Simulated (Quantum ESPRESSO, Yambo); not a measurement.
# A GW chain in Yambo: Ti2CO2 (MXene monolayer), part 3 of 3

Wanted: ground state, empty states, screening and self-energy for Ti2CO2 (MXene monolayer).

Quantum ESPRESSO 7.5 and Yambo 5.3.0; PBE and many-body steps on it, plane waves. Known limits of the many-body steps: not at the basis limit.

So far. Step 3 (Bands along the symmetry lines): The gap is 0.345 eV, as in the run before at this level. Step 4 (Empty states on the mesh, 6×6×1 mesh, 210 bands): On this mesh the gap is 0.345 eV.

### 6. Screening and self-energy, 6×6×1 mesh, 210 bands, screening to 163.3 eV

Now the one-shot GW correction: screening in the RPA, then the self-energy of the levels asked for.

This step: G0W0 on PBE, plane waves, norm-conserving pseudopotentials.

gw3.in

```
HF_and_locXC
gw0
dyson
ppa
em1d
rim_cut
rim_w
RandQpts= 3000000
RandGvec= 100 RL
CUTGeo= "slab z"
RandGvecW= 9 RL
EXXRLvcs= 76 Ry
VXCRLvcs= 304 Ry
Chimod= "HARTREE"
% BndsRnXp
 1 | 210 |
%
NGsBlkXp= 12 Ry
% LongDrXp
 1 | 1 | 0 |
%
% GbndRnge
 1 | 210 |
%
DysSolver= "n"
ExtendOut
PPAPntXp= 27.21138 eV
% QPkrange
 1 | 1 | 19 | 22 |
 4 | 4 | 19 | 22 |
%
```

Command:

```sh
$ OMP_NUM_THREADS=1 mpirun -n 4 yambo -F gw3.in -J gw3 -C gw3 > gw3.log
```

What it wrote:

```text
 Yambo, version 5.3.0

 [02] CORE Variables Setup
 =========================

  [... cell, symmetries and grids as in the set-up ...]

  [02.05] Energies & Occupations
  ==============================

  [X] === General ===
  [X] Electronic Temperature                        :  0.000000  0.000000 [eV K]
  [X] Bosonic    Temperature                        :  0.000000  0.000000 [eV K]
  [X] Finite Temperature mode                       : no
  [X] El. density                                   :  0.27965E+24 [cm-3]
  [X] Fermi Level                                   :  0.788701 [eV]

  [X] === Gaps and Widths ===
  [X] Conduction Band Min                           :  0.344791 [eV]
  [X] Valence Band Max                              :  0.000000 [eV]
  [X] Filled Bands                                  :  20
  [X] Empty Bands                                   :   21  210
  [X] Direct Gap                                    :  0.649980 [eV]
  [X] Direct Gap localized at k                     :  1
  [X] Indirect Gap                                  :  0.344791 [eV]
  [X] Indirect Gap between kpts                     :   1   4
  [X] Last valence band width                       :  2.814655 [eV]
  [X] 1st conduction band width                     :  0.804903 [eV]

 [03] Transferred momenta grid and indexing
 ==========================================

 IBZ Q-points                                      :   7
 BZ  Q-points                                      :   36

 K/Q-points units:
 rlu = crystal or reduced units; cc = cartesian coordinates; iku = interal k-units

 Q [1]          [rlu]:  0.000000  0.000000  0.000000
 Q [2]          [rlu]:  0.24094E-17  0.16667       0.0000
 Q [3]          [rlu]:  0.48188E-17  0.33333       0.0000
 Q [4]          [rlu]: -0.72281E-17 -0.50000       0.0000
 Q [5]          [rlu]:  0.166667  0.166667  0.000000
 Q [6]          [rlu]:  0.166667  0.333333  0.000000
 Q [7]          [rlu]:  0.333333  0.333333  0.000000

 [04] Coloumb potential Random Integration (RIM)
 ===============================================

 Performing RIM of v_slab

  [04.01] RIM initialization
  ==========================

  * Diagonal components only detected *

  8 x (sBL volume)        :  0.057107 [a.u.]
  sBZ random points       :  3000000
  Points outside the sBZ  :  24000829
  RL volume               :  0.256983 [a.u.]
  Integrated volume       :  0.256974 [a.u.]

  [04.02] RIM integrals
  =====================

  Gamma point sphere radius             :  0.049601 [a.u.]
  Points outside the sphere             :  2398884
  [Int_sBZ(q=0) 1/q^2]*(Vol_sBZ)^(-1/3) =:  7.639465
                                 should be <:  7.795600

  Summary of Coulomb integrals for non-metallic bands |Q|[au] RIM/Bare

  Q [1] 0.100000E-4 0.979971 * Q [2] 0.211242 1.100309
  Q [5] 0.365883 1.045735 * Q [3] 0.422485 1.035030
  Q [6] 0.558895 1.020295 * Q [4] 0.633727 1.015708
  Q [7] 0.731765 1.011777
  Non-periodic chartesian directions : none
  Optical renormalization            :  34.01507 [au]
  Polarizability dimension           : length

 [05] Coloumb potential CutOffslab
 =================================

 Cut directionsZ
 Slab Cutoff:Z
 Symmetry test passed : yes

 [06] Dipoles
 ============

  [06.01] Setup: observables and procedures
  =========================================

  [WARNING] [x,Vnl] slows the Dipoles computation. To neglect it rename the ns.kb_pp file

 [07] Dynamic Dielectric Matrix (PPA)
 ====================================

 [WR./gw3//ndb.pp]---------------------------------------------------------------
  Brillouin Zone Q/K grids (IBZ/BZ)                :    7   36    7   36
  RL vectors                                       :  13559 [WF]
  Coulomb cutoff potential                         : slab z
  Electronic Temperature                           :  0.000000 [K]
  Bosonic    Temperature                           :  0.000000 [K]
  PPA    diel. fun.  energies                      : Perdew, Burke & Ernzerhof(X)+Perdew, Burke & Ernzerhof(C)
  wavefunctions                                    : Perdew, Burke & Ernzerhof(X)+Perdew, Burke & Ernzerhof(C)
  Global Gauge                                     : length
  X matrix size                                    :   703
  X band range                                     :    1  210
  X e/h energy range                               : -1.000000 -1.000000 [eV]
  X Time ordering                                  : R
  X Hxc Kernel                                     : HARTREE
  X Drude frequency                                :  0.000000  0.000000
  X poles                                          :  100.0000 [o/o]
  RL vectors in the sum                            :  13559
  [r,Vnl] included                                 : yes
  Field direction                                  :  0.707107E-5  0.707107E-5   0.00000
  BZ energy Double Grid                            : no
  BZ energy DbGd points                            : 0
  BZ Q point size factor                           : -1.000000
  X Optical Averaged directions                    : none

 [08] Local Exchange-Correlation + Non-Local Fock
 ================================================

 [VXC] Plane waves :   86337
 [EXS] Plane waves :  10745

 QP @ state[ 1 ] K range:  1  1
 QP @ state[ 1 ] b range:  19  22
 QP @ state[ 2 ] K range:   4   4
 QP @ state[ 2 ] b range:  19  22

 [xc] Functional : Perdew, Burke & Ernzerhof(X)+Perdew, Burke & Ernzerhof(C)
 [xc] LIBXC used to calculate xc functional
  PP Number of Atomic Species                      :  3
  NLCC RL compoments                               :   86337
  PP Number of Atomic Species                      :  3
  NLCC RL compoments                               :   86337

 [xc] E_xc :  -23.30738 [Ha]
      E_xc :  -46.61476 [Ry]

  Local XC kind (lXC) : Perdew, Burke & Ernzerhof(X)+Perdew, Burke & Ernzerhof(C)
  Non-Local XC kind (nlXC) : Hartree-Fock

  Corrections @ K [1] :  [eV]
 <19|nlXC|19> = -18.55552 -0.98480E-18 <19|lXC|19> = -17.48486 -0.94408E-16
 <20|nlXC|20> = -18.55552 -0.88998E-17 <20|lXC|20> = -17.48486  0.37763E-15
 <21|nlXC|21> = -12.65436  0.10735E-17 <21|lXC|21> = -19.72584  0.75527E-15
 <22|nlXC|22> = -12.65439  0.48751E-17 <22|lXC|22> = -19.72584  0.37763E-15

  Corrections @ K [4] :  [eV]
 <19|nlXC|19> = -19.73204 -0.40741E-17 <19|lXC|19> = -16.90707 -0.84083E-16
 <20|nlXC|20> = -18.51106  0.25058E-17 <20|lXC|20> = -16.60087  0.14161E-15
 <21|nlXC|21> = -13.13932 -0.12436E-17 <21|lXC|21> = -18.76925 -0.18882E-15
 <22|nlXC|22> = -12.21164  0.76559E-18 <22|lXC|22> = -20.23535  0.000000

 [09] Dyson equation: Newton solver
 ==================================

  [09.01] RIM-W interpolation
  ===========================

  [WARNING] RIM-W works only for 2D semiconductors with slab cutoff
  Found compatible q grid: 2D
  q_min[ 1 ]:  0.16667      0.38375E-11   0.0000     [rlu]
   0.166667  0.083333  0.000000 [iku]
  q_min[ 2 ]:  0.73362E-11  0.16667       0.0000     [rlu]
   0.73362E-11  0.16667       0.0000     [iku]
  G-vectors :   9
  G-vectors loaded:   65
  Number of interpolated frequencies:  2

  Evaluating coefficients q = 0
  Evaluating coefficients q = 0

  [09.02] RIM-W integrals
  =======================

  8 x (sBL volume)        :  0.057107 [a.u.]
  sBZ random points       :  3000000
  Points outside the sBZ  :  24000829
  RL volume               :  0.256983 [a.u.]
  Integrated volume       :  0.256974 [a.u.]

  [09.03] RIM integrals
  =====================

  Comparison between head Wc = W - v averages: < Wc > [au] RIM-W/RIM

   < -Wc [Q = 1] > 0.568886E-1 0.246853E-3 * < -Wc [Q = 2] > 0.004550 0.004324
   < -Wc [Q = 3] > 0.748502E-3 0.732618E-3 * < -Wc [Q = 4] > 0.255360E-3 0.252928E-3
   < -Wc [Q = 5] > 0.001095 0.001064 * < -Wc [Q = 6] > 0.357625E-3 0.353577E-3
   < -Wc [Q = 7] > 0.171406E-3 0.170235E-3

  Comparison between head Wc = W - v averages: < Wc > [au] RIM-W/RIM

   < -Wc [G = 1,G`=0] > 0.568886E-1 0.246853E-3 * < -Wc [G = 2,G`=0] >-0.003513 0.000000
   < -Wc [G = 3,G`=0] >-0.003513 0.000000 * < -Wc [G = 4,G`=0] > 0.124448E-3  0.00000
   < -Wc [G = 5,G`=0] > 0.124428E-3  0.00000 * < -Wc [G = 6,G`=0] > 0.175112E-3  0.00000
   < -Wc [G = 7,G`=0] > 0.175122E-3  0.00000 * < -Wc [G = 8,G`=0] >-0.570992E-4  0.00000
   < -Wc [G = 9,G`=0] >-0.570969E-4  0.00000

 [10] G0W0 (W PPA)
 =================

 [  GW  ] Bands range     :    1  210
 [GW/PPA] G damping       :  0.100000 [eV]

 QP @ state[ 1 ] K range:  1  1
 QP @ state[ 1 ] b range:  19  22
 QP @ state[ 2 ] K range:   4   4
 QP @ state[ 2 ] b range:  19  22

  Sc/G bands                                       :    1  210
  Sc/G damping                                     :  0.100000 ev
  Sc bands terminator                              : no
  Sx RL components                                 :  10745

  QP @ state[ 1 ] K range                          :  1  1
  QP @ state[ 1 ] b range                          :  19  22
  QP @ state[ 2 ] K range                          :   4   4
  QP @ state[ 2 ] b range                          :  19  22
  GF energies kind                                 : Perdew, Burke & Ernzerhof(X)+Perdew, Burke & Ernzerhof(C)
  GF WF`s kind                                     : Perdew, Burke & Ernzerhof(X)+Perdew, Burke & Ernzerhof(C)
  Xs energies kind                                 : Perdew, Burke & Ernzerhof(X)+Perdew, Burke & Ernzerhof(C)
  Xs WF`s kind                                     : Perdew, Burke & Ernzerhof(X)+Perdew, Burke & Ernzerhof(C)

 [14] Game Over & Game summary
```

This step gave:

```
G0W0 gap on the points computed              : 0.9987 eV
starting gap on the mesh                     : 0.3448 eV
k of the valence top                         : 0, 0, 0
k of the conduction bottom                   : 0, -0.5, 0
least direct G0W0 gap on the computed points : 1.473 eV
Z at the valence top                         : 0.6592
Z at the conduction bottom                   : 0.6476
```

The gap on the mesh goes from 0.34 eV to 1.00 eV, a correction of +0.65 eV.

Limits: finite bands, cutoff and mesh. v1 is the top filled band, c1 the lowest empty one. Levels before and after the correction, in eV, zero at the valence-band top of each column:

```
           conduction bottom  valence top
Kohn-Sham               0.34         0.00
     G0W0               1.00         0.00
```

|  | level | energy (eV) |
| --- | --- | --- |
| Kohn-Sham | Γ v2-v1 | 0.000 |
| Kohn-Sham | Γ c1-c2 | 0.650 |
| Kohn-Sham | (0 -0.5 0) v2 | -1.869 |
| Kohn-Sham | (0 -0.5 0) v1 | -1.533 |
| Kohn-Sham | (0 -0.5 0) c1 | 0.345 |
| Kohn-Sham | (0 -0.5 0) c2 | 1.591 |
| G0W0 | Γ v2-v1 | 0.000 |
| G0W0 | Γ c1-c2 | 1.473 |
| G0W0 | (0 -0.5 0) v2 | -2.076 |
| G0W0 | (0 -0.5 0) v1 | -1.671 |
| G0W0 | (0 -0.5 0) c1 | 0.999 |
| G0W0 | (0 -0.5 0) c2 | 2.478 |

### 7. Where the time went

Times are wall times on the hardware named with each run, good to a factor of about two.

| step | time | memory (GiB) |
| --- | --- | --- |
| ground state | 41 s | 0.53 |
| bands along the symmetry lines | 8.9 s | 0.4 |
| empty states on the mesh | 49 s | 1.0 |

### 8. Outcome

```yaml
pbe_gap: 0.34 eV, indirect
g0w0_gap_on_the_mesh: 1.00 eV
gw_settings: 6×6×1 mesh, 210 bands, screening to 163.3 eV, Godby-Needs plasmon pole
known_limits: not at the basis limit
```

What this shows: G0W0 moves the gap on the mesh from 0.34 eV to 1.00 eV (+0.65 eV), with Z of 0.66 and 0.65 at the edges. Only 2 of the mesh's irreducible points were corrected, so a valley elsewhere could overtake. The dearest step here is «screening and self-energy». Bands and cutoff are finite, so the gap is not at the basis limit. The miss can reach some tenths of an eV and take either sign; the mesh is an error of its own. In the G0W0 run levels were corrected at 2 k points alone, so a gap called «on the mesh» is the least over those, and an edge elsewhere would be missed.

[Paths, hosts, dates, memory and timing lines, banners, echoed tables and standing remarks are left out of the program output.]

[Logs are printed without paths, hosts, clocks, repeated set-up lines and the standing remarks that a program may print on its own settings, such as how far it seeks lower states.]

[Runs of the session that timed out or met a known fault of the program may be left out.]

[Hosts, paths, dates, database ids (printed as entryN), source tags and the programs' standing remarks are cut or masked in the printed files.]
